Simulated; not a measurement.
# Current across vacuum gaps: Al(110) / 3.5 Å vacuum / Al(110) and others, part 2 of 2

The current across several gaps between the same faces, first Al(110) / 3.5 Å vacuum / Al(110).

unnamed code; plane-wave DFT, PBE, PAW files; density and current solved under bias between two reservoirs (Landauer), atoms on ideal sites.

So far, voltage drop at 0.25 V (V): step 2 (the sweep at 3.5 Å) 0.173.

## Step 3: Gap of 4.5 Å, plane to plane

The electrodes are moved to 4.5 Å; the physical settings stay.

The cell differs from the one that the last finished run ended in (c 63.298 → 64.298 Å).

Contents of input.yaml:

```yaml
crystal:
  lattice:
    - [2.862347037, 0.0, 0.0]
    - [0.0, 4.04797, 0.0]
    - [0.0, 0.0, 64.2975525926]
  atoms:
    - { symbol: Al, position: [0.0, 0.0, 0.1088688405] }
    - { symbol: Al, position: [0.5, 0.5, 0.1311274408] }
    - { symbol: Al, position: [0.0, 0.0, 0.153386041] }
    - { symbol: Al, position: [0.5, 0.5, 0.1756446412] }
    - { symbol: Al, position: [0.0, 0.0, 0.1979032414] }
    - { symbol: Al, position: [0.5, 0.5, 0.2201618417] }
    - { symbol: Al, position: [0.0, 0.0, 0.2424204419] }
    - { symbol: Al, position: [0.5, 0.5, 0.2646790421] }
    - { symbol: Al, position: [0.0, 0.0, 0.2869376423] }
    - { symbol: Al, position: [0.5, 0.5, 0.3091962425] }
    - { symbol: Al, position: [0.0, 0.0, 0.3314548428] }
    - { symbol: Al, position: [0.5, 0.5, 0.353713443] }
    - { symbol: Al, position: [0.0, 0.0, 0.3759720432] }
    - { symbol: Al, position: [0.5, 0.5, 0.3982306434] }
    - { symbol: Al, position: [0.0, 0.0, 0.4204892437] }
    - { symbol: Al, position: [0.5, 0.5, 0.4427478439] }
    - { symbol: Al, position: [0.0, 0.0, 0.4650064441] }
    - { symbol: Al, position: [0.0, 0.0, 0.5349935559] }
    - { symbol: Al, position: [0.5, 0.5, 0.5572521561] }
    - { symbol: Al, position: [0.0, 0.0, 0.5795107563] }
    - { symbol: Al, position: [0.5, 0.5, 0.6017693566] }
    - { symbol: Al, position: [0.0, 0.0, 0.6240279568] }
    - { symbol: Al, position: [0.5, 0.5, 0.646286557] }
    - { symbol: Al, position: [0.0, 0.0, 0.6685451572] }
    - { symbol: Al, position: [0.5, 0.5, 0.6908037575] }
    - { symbol: Al, position: [0.0, 0.0, 0.7130623577] }
    - { symbol: Al, position: [0.5, 0.5, 0.7353209579] }
    - { symbol: Al, position: [0.0, 0.0, 0.7575795581] }
    - { symbol: Al, position: [0.5, 0.5, 0.7798381583] }
    - { symbol: Al, position: [0.0, 0.0, 0.8020967586] }
    - { symbol: Al, position: [0.5, 0.5, 0.8243553588] }
    - { symbol: Al, position: [0.0, 0.0, 0.846613959] }
    - { symbol: Al, position: [0.5, 0.5, 0.8688725592] }
    - { symbol: Al, position: [0.0, 0.0, 0.8911311595] }
kpoints:
  mp_grid: { grid: [7, 5, 1] }
hamiltonian:
  xc: pbe
scf:
  occupations: { method: fermi_dirac, width: 0.1 }
  max_iter: 80
output:
  current_voltage:
    leads: [[7, 9], [24, 26]]
    bias: [0.25, 0.5, 1.0]
    kmesh: [14, 10]
    de: 0.036
    electrode_ends: [16, 17]
  write_potential: true
  write_density: true
  volumetric_format: npy
```

Launch:

```bash
$ dft run input.yaml --threads 8 --pin off --max-ram 14336MiB --backend cpu --events-out ev --progress --plain --runs-dir out
```

Numbers of over 12 decimals in the logs are rounded to 6 here.

The log of the run:

```text
[...]
Crystal: 34 atoms, lattice volume = 744.996 Å³
Basis set: ecut = 420 eV, 14619 PW (Γ)
Bands: 85, of which v1, the nominal top of the filled ones, is band 51 counted from 1 (50 counted from 0)
Symmetry: 8 space group operations
[...]
k-points: 12 of 35
[...]
k-point 2: bands = [... 47 lower, 4.4509, 4.6777, 4.8031, 5.5160, 5.6915, 5.8683, 6.0329, 6.7037, ... 30 higher]
  k-point 11: bands = [... 47 lower, 3.1310, 3.3093, 3.3105, 3.6363, 3.6580, 3.6845, 3.6927, 3.7236, ... 30 higher]
--- Current–voltage curve ---
[...]
electrodes : end at 29.90 and 34.40 Å
  density    : 151 bands, filled at a thermal energy of 1.000e-1 eV; current at 300 K
[...]
At 0 V the conductance is 2.1981e-5 S, 1.8971e14 S/m².
[key lines of the parts left out:]
SCF converged after 6 iterations
Free energy (F): -18272.743888 eV
Fermi energy:    5.029147 eV
```

The job ended after 7.9 min (8 threads of Arm Neoverse V1, shared host; peak memory 5.6 GiB; 53 min of CPU time).

This step gave:

| Item | Value |
| --- | --- |
| free energy | -18272.7439 eV |
| energy at zero smearing | -18272.5280 eV |
| Fermi energy | 5.029 eV |
| conductance at 0 V | 1.90e14 S/m² |
| conductance at 0 V per cell | 0.2837 G₀ |
| current at 0.25 V | 4.62e-6 A |
| voltage drop at 0.25 V | 0.2221 V |
| current at 0.5 V | 8.07e-6 A |
| voltage drop at 0.5 V | 0.4562 V |
| current at 1 V | 1.51e-5 A |
| voltage drop at 1 V | 0.9272 V |
| I/V at the lowest positive bias, per cell | 0.2387 G₀ |

Cell area 11.587 Å². Current through one cell, I against bias:

```
bias (V)  current through one cell, I (μA)
   0.000                                 0
   0.250                              4.62
   0.500                              8.07
   1.000                              15.1
```

I/V at 0.25 V is 0.2387 G0 per cell, against 0.6999 at 3.5 Å.

## Step 4: The sweep at 5.5 Å, gap 5.5 A, plane to plane

The gap changes to 5.5 Å.

The cell differs from the one that the last finished run ended in (c 64.298 → 65.298 Å).

Contents of input.yaml:

```yaml
crystal:
  lattice:
    - [2.862347037, 0.0, 0.0]
    - [0.0, 4.04797, 0.0]
    - [0.0, 0.0, 65.2975525926]
  atoms:
    - { symbol: Al, position: [0.0, 0.0, 0.1072015676] }
    - { symbol: Al, position: [0.5, 0.5, 0.1291192883] }
    - { symbol: Al, position: [0.0, 0.0, 0.151037009] }
    - { symbol: Al, position: [0.5, 0.5, 0.1729547297] }
    - { symbol: Al, position: [0.0, 0.0, 0.1948724503] }
    - { symbol: Al, position: [0.5, 0.5, 0.216790171] }
    - { symbol: Al, position: [0.0, 0.0, 0.2387078917] }
    - { symbol: Al, position: [0.5, 0.5, 0.2606256124] }
    - { symbol: Al, position: [0.0, 0.0, 0.282543333] }
    - { symbol: Al, position: [0.5, 0.5, 0.3044610537] }
    - { symbol: Al, position: [0.0, 0.0, 0.3263787744] }
    - { symbol: Al, position: [0.5, 0.5, 0.3482964951] }
    - { symbol: Al, position: [0.0, 0.0, 0.3702142157] }
    - { symbol: Al, position: [0.5, 0.5, 0.3921319364] }
    - { symbol: Al, position: [0.0, 0.0, 0.4140496571] }
    - { symbol: Al, position: [0.5, 0.5, 0.4359673778] }
    - { symbol: Al, position: [0.0, 0.0, 0.4578850984] }
    - { symbol: Al, position: [0.0, 0.0, 0.5421149016] }
    - { symbol: Al, position: [0.5, 0.5, 0.5640326222] }
    - { symbol: Al, position: [0.0, 0.0, 0.5859503429] }
    - { symbol: Al, position: [0.5, 0.5, 0.6078680636] }
    - { symbol: Al, position: [0.0, 0.0, 0.6297857843] }
    - { symbol: Al, position: [0.5, 0.5, 0.6517035049] }
    - { symbol: Al, position: [0.0, 0.0, 0.6736212256] }
    - { symbol: Al, position: [0.5, 0.5, 0.6955389463] }
    - { symbol: Al, position: [0.0, 0.0, 0.717456667] }
    - { symbol: Al, position: [0.5, 0.5, 0.7393743876] }
    - { symbol: Al, position: [0.0, 0.0, 0.7612921083] }
    - { symbol: Al, position: [0.5, 0.5, 0.783209829] }
    - { symbol: Al, position: [0.0, 0.0, 0.8051275497] }
    - { symbol: Al, position: [0.5, 0.5, 0.8270452703] }
    - { symbol: Al, position: [0.0, 0.0, 0.848962991] }
    - { symbol: Al, position: [0.5, 0.5, 0.8708807117] }
    - { symbol: Al, position: [0.0, 0.0, 0.8927984324] }
kpoints:
  mp_grid: { grid: [7, 5, 1] }
hamiltonian:
  xc: pbe
scf:
  occupations: { method: fermi_dirac, width: 0.1 }
  max_iter: 80
output:
  current_voltage:
    leads: [[7, 9], [24, 26]]
    bias: [0.25, 0.5, 1.0]
    kmesh: [14, 10]
    de: 0.036
    electrode_ends: [16, 17]
  write_potential: true
  write_density: true
  volumetric_format: npy
```

The log of the run:

```text
[...]
Crystal: 34 atoms, lattice volume = 756.583 Å³
Basis set: ecut = 420 eV, 14823 PW (Γ)
Bands: 85, of which v1, the nominal top of the filled ones, is band 51 counted from 1 (50 counted from 0)
Symmetry: 8 space group operations
[...]
k-points: 12 of 35
[...]
k-point 2: bands = [... 47 lower, 4.2827, 4.5826, 4.6247, 5.4316, 5.5070, 5.7795, 5.8416, 6.6188, ... 30 higher]
  k-point 11: bands = [... 47 lower, 2.9958, 3.1763, 3.1765, 3.5118, 3.5167, 3.5537, 3.5555, 3.5938, ... 30 higher]
--- Current–voltage curve ---
[...]
electrodes : end at 29.90 and 35.40 Å
  density    : 148 bands, filled at a thermal energy of 1.000e-1 eV; current at 300 K
[...]
At 0 V the conductance is 4.9714e-6 S, 4.2906e13 S/m².
[key lines of the parts left out:]
SCF converged after 6 iterations
Free energy (F): -18272.682831 eV
Fermi energy:    4.897263 eV
```

Run time: 8.1 min. Hardware: 8 threads; peak memory 5.6 GiB; 54 min of CPU time.

This step gave:

```yaml
free_energy: -18272.6828 eV
energy_at_zero_smearing: -18272.4674 eV
fermi_energy: 4.897 eV
conductance_at_0_v: 4.29e13 S/m²
conductance_at_0_v_per_cell: 0.06416 G₀
current_at_0p25_v: 8.30e-7 A
voltage_drop_at_0p25_v: 0.2442 V
current_at_0p5_v: 1.43e-6 A
voltage_drop_at_0p5_v: 0.4908 V
current_at_1_v: 2.79e-6 A
voltage_drop_at_1_v: 0.9844 V
i_v_at_the_lowest_positive_bias_per_cell: 0.04284 G₀
```

Cell area 11.587 Å². Current through one cell, I against bias:

```
bias (V)  current through one cell, I (μA)
   0.000                                 0
   0.250                             0.830
   0.500                              1.43
   1.000                              2.79
```

I/V at 0.25 V is 0.04284 G0 per cell, against 0.2387 at 4.5 Å. The conductance at 0 V is 1.5 times that: the 0 V transmission averaged over ±0.125 eV is 0.056; the step from there to 0.043 is the change of the transmission under bias.

## Step 5: The sweep at 6.5 Å, gap 6.5 A, plane to plane

The electrodes are moved to 6.5 Å; the physical settings stay.

The cell differs from the one that the last finished run ended in (c 65.298 → 66.298 Å).

Contents of input.yaml:

```yaml
crystal:
  lattice:
    - [2.862347037, 0.0, 0.0]
    - [0.0, 4.04797, 0.0]
    - [0.0, 0.0, 66.2975525926]
  atoms:
    - { symbol: Al, position: [0.0, 0.0, 0.1055845914] }
    - { symbol: Al, position: [0.5, 0.5, 0.1271717158] }
    - { symbol: Al, position: [0.0, 0.0, 0.1487588403] }
    - { symbol: Al, position: [0.5, 0.5, 0.1703459647] }
    - { symbol: Al, position: [0.0, 0.0, 0.1919330892] }
    - { symbol: Al, position: [0.5, 0.5, 0.2135202136] }
    - { symbol: Al, position: [0.0, 0.0, 0.2351073381] }
    - { symbol: Al, position: [0.5, 0.5, 0.2566944625] }
    - { symbol: Al, position: [0.0, 0.0, 0.278281587] }
    - { symbol: Al, position: [0.5, 0.5, 0.2998687114] }
    - { symbol: Al, position: [0.0, 0.0, 0.3214558359] }
    - { symbol: Al, position: [0.5, 0.5, 0.3430429603] }
    - { symbol: Al, position: [0.0, 0.0, 0.3646300848] }
    - { symbol: Al, position: [0.5, 0.5, 0.3862172092] }
    - { symbol: Al, position: [0.0, 0.0, 0.4078043337] }
    - { symbol: Al, position: [0.5, 0.5, 0.4293914581] }
    - { symbol: Al, position: [0.0, 0.0, 0.4509785826] }
    - { symbol: Al, position: [0.0, 0.0, 0.5490214174] }
    - { symbol: Al, position: [0.5, 0.5, 0.5706085419] }
    - { symbol: Al, position: [0.0, 0.0, 0.5921956663] }
    - { symbol: Al, position: [0.5, 0.5, 0.6137827908] }
    - { symbol: Al, position: [0.0, 0.0, 0.6353699152] }
    - { symbol: Al, position: [0.5, 0.5, 0.6569570397] }
    - { symbol: Al, position: [0.0, 0.0, 0.6785441641] }
    - { symbol: Al, position: [0.5, 0.5, 0.7001312886] }
    - { symbol: Al, position: [0.0, 0.0, 0.721718413] }
    - { symbol: Al, position: [0.5, 0.5, 0.7433055375] }
    - { symbol: Al, position: [0.0, 0.0, 0.7648926619] }
    - { symbol: Al, position: [0.5, 0.5, 0.7864797864] }
    - { symbol: Al, position: [0.0, 0.0, 0.8080669108] }
    - { symbol: Al, position: [0.5, 0.5, 0.8296540353] }
    - { symbol: Al, position: [0.0, 0.0, 0.8512411597] }
    - { symbol: Al, position: [0.5, 0.5, 0.8728282842] }
    - { symbol: Al, position: [0.0, 0.0, 0.8944154086] }
kpoints:
  mp_grid: { grid: [7, 5, 1] }
hamiltonian:
  xc: pbe
scf:
  occupations: { method: fermi_dirac, width: 0.1 }
  max_iter: 80
output:
  current_voltage:
    leads: [[7, 9], [24, 26]]
    bias: [0.25, 0.5, 1.0]
    kmesh: [14, 10]
    de: 0.036
    electrode_ends: [16, 17]
  write_potential: true
  write_density: true
  volumetric_format: npy
```

The log of the run:

```text
[...]
Crystal: 34 atoms, lattice volume = 768.170 Å³
Basis set: ecut = 420 eV, 15069 PW (Γ)
Bands: 85, of which v1, the nominal top of the filled ones, is band 51 counted from 1 (50 counted from 0)
Symmetry: 8 space group operations
[...]
k-points: 12 of 35
[...]
k-point 11: bands = [... 47 lower, 2.8623, 3.0433, 3.0433, 3.3805, 3.3816, 3.4213, 3.4216, 3.4616, ... 30 higher]
--- Current–voltage curve ---
[...]
electrodes : end at 29.90 and 36.40 Å
  density    : 152 bands, filled at a thermal energy of 1.000e-1 eV; current at 300 K
[...]
+0.25     1.2470e-7           1.0395e-7            1.2488e-7      4.5134e-10     +0.248           4.52e-3           32.4   7
[...]
At 0 V the conductance is 1.4158e-6 S, 1.2219e13 S/m².
[key lines of the parts left out:]
SCF converged after 6 iterations
Free energy (F): -18272.672790 eV
Fermi energy:    4.764448 eV
```

The job ended after 7.8 min (8 threads; peak memory 5.8 GiB).

This step gave:

```yaml
free_energy: -18272.6728 eV
energy_at_zero_smearing: -18272.4574 eV
fermi_energy: 4.764 eV
conductance_at_0_v: 1.22e13 S/m²
conductance_at_0_v_per_cell: 0.01827 G₀
current_at_0p25_v: 1.25e-7 A
voltage_drop_at_0p25_v: 0.2481 V
current_at_0p5_v: 2.21e-7 A
voltage_drop_at_0p5_v: 0.4966 V
current_at_1_v: 4.46e-7 A
voltage_drop_at_1_v: 0.9940 V
i_v_at_the_lowest_positive_bias_per_cell: 0.006438 G₀
```

Cell area 11.587 Å². The current through one cell, I by bias:

```
bias (V)  current through one cell, I (nA)
   0.000                                 0
   0.250                               125
   0.500                               221
   1.000                               446
```

I/V at 0.25 V is 0.006438 G0 per cell, against 0.04284 at 5.5 Å. The conductance at 0 V is 2.8 times that: the program adds narrow levels between its energy steps, which lift the value at 0 V over the thermal mean of the listed points, 0.014, and weigh less under bias.

By hand for the two widest gaps: β = ln(0.0428/0.00644) / (6.5 − 5.5) Å = 1.90 Å⁻¹, and ħ²β²/8m = 0.9525 eV Å² × β² = 3.42 eV.

## Step 6: The ladder

Times are for 8 threads of Arm Neoverse V1, shared host. Results by setting:

```
no.  gap (A, plane to plane)  I/V at the lowest positive bias, per cell (G₀)  current at 0.25 V (A)  current at 0.5 V (A)     time  memory (GiB)
  1                      3.5                                          0.6999                1.36e-5               2.56e-5  7.6 min           5.7
  2                      4.5                                          0.2387                4.62e-6               8.07e-6  7.9 min           5.6
  3                      5.5                                         0.04284                8.30e-7               1.43e-6  8.1 min           5.6
  4                      6.5                                        0.006438                1.25e-7               2.21e-7  7.8 min           5.8
```

The runs together. The transmission per spin at 0 V, zone mean by energy, zero at the Fermi level:

```
energy (eV)    3.5    4.5     5.5      6.5
     -0.288  0.700  0.197  0.0305  0.00419
     -0.252  0.701  0.201  0.0320  0.00439
     -0.216  0.701  0.213  0.0330  0.00463
     -0.180  0.695  0.232  0.0355  0.00494
     -0.144  0.692  0.235  0.0438  0.00569
     -0.108  0.698  0.236  0.0739   0.0112
     -0.072  0.715  0.265  0.0477  0.00664
     -0.036  0.752  0.275  0.0564   0.0211
      0.000  0.749  0.291  0.0666   0.0188
      0.036  0.724  0.288  0.0487  0.00692
      0.072  0.759  0.290  0.0484  0.00710
      0.108  0.795  0.315  0.0482  0.00760
      0.144  0.828  0.279  0.0490  0.00732
      0.180  0.827  0.267  0.0632  0.00869
      0.216  0.800  0.281  0.0821   0.0157
      0.252  0.772  0.257  0.0720   0.0199
      0.288  0.758  0.249  0.0512  0.00712
```

## Step 7: What came out

| Item | Value |
| --- | --- |
| I/V at 0.25 V, gap 3.5 Å | 0.6999 G0 per cell |
| I/V at 0.25 V, gap 4.5 Å | 0.2387 G0 per cell |
| I/V at 0.25 V, gap 5.5 Å | 0.04284 G0 per cell |
| I/V at 0.25 V, gap 6.5 Å | 0.006438 G0 per cell |
| decay constant β over all gaps | 1.58 Å⁻¹ |
| decay constant β between the two widest gaps | 1.90 Å⁻¹ |
| apparent barrier ħ²β²/8m from the widest gaps | 3.42 eV |

Between the two widest gaps the current (at 0.25 V) falls by a factor of 6.7 per ångström (β = 1.9 Å⁻¹), an apparent barrier of 3.4 eV. The gaps are counted from plane to plane of nuclei. Over all gaps β is 1.6 Å⁻¹, lower, since the current saturates towards contact (0.70 G0 per cell at 3.5 Å). An apparent barrier under the work function is expected while the two surface potentials overlap. The conductance at 0 V is 1.5 times I/V at 5.5 Å and 2.8 times I/V at 6.5 Å. At 6.5 Å the program adds narrow levels between its energy steps, which lift the value at 0 V over the thermal mean of the listed points, 0.014, and weigh less under bias. The decay is taken from the current. At 1 V the share of the bias that falls between the cuts in the two leads rises from 75 % at 3.5 Å to 99.4 % at 6.5 Å. On every other k-point the current at 6.5 Å differs by up to 17 % (at 0.25 V), so the mesh isn't converged.

[Logs are printed without paths, hosts, clocks, repeated set-up lines and the standing remarks that a program may print on its own settings, such as how far it seeks lower states.]

[Hosts, paths, dates, database ids (printed as entryN), source tags and the programs' standing remarks are cut or masked in the printed files.]
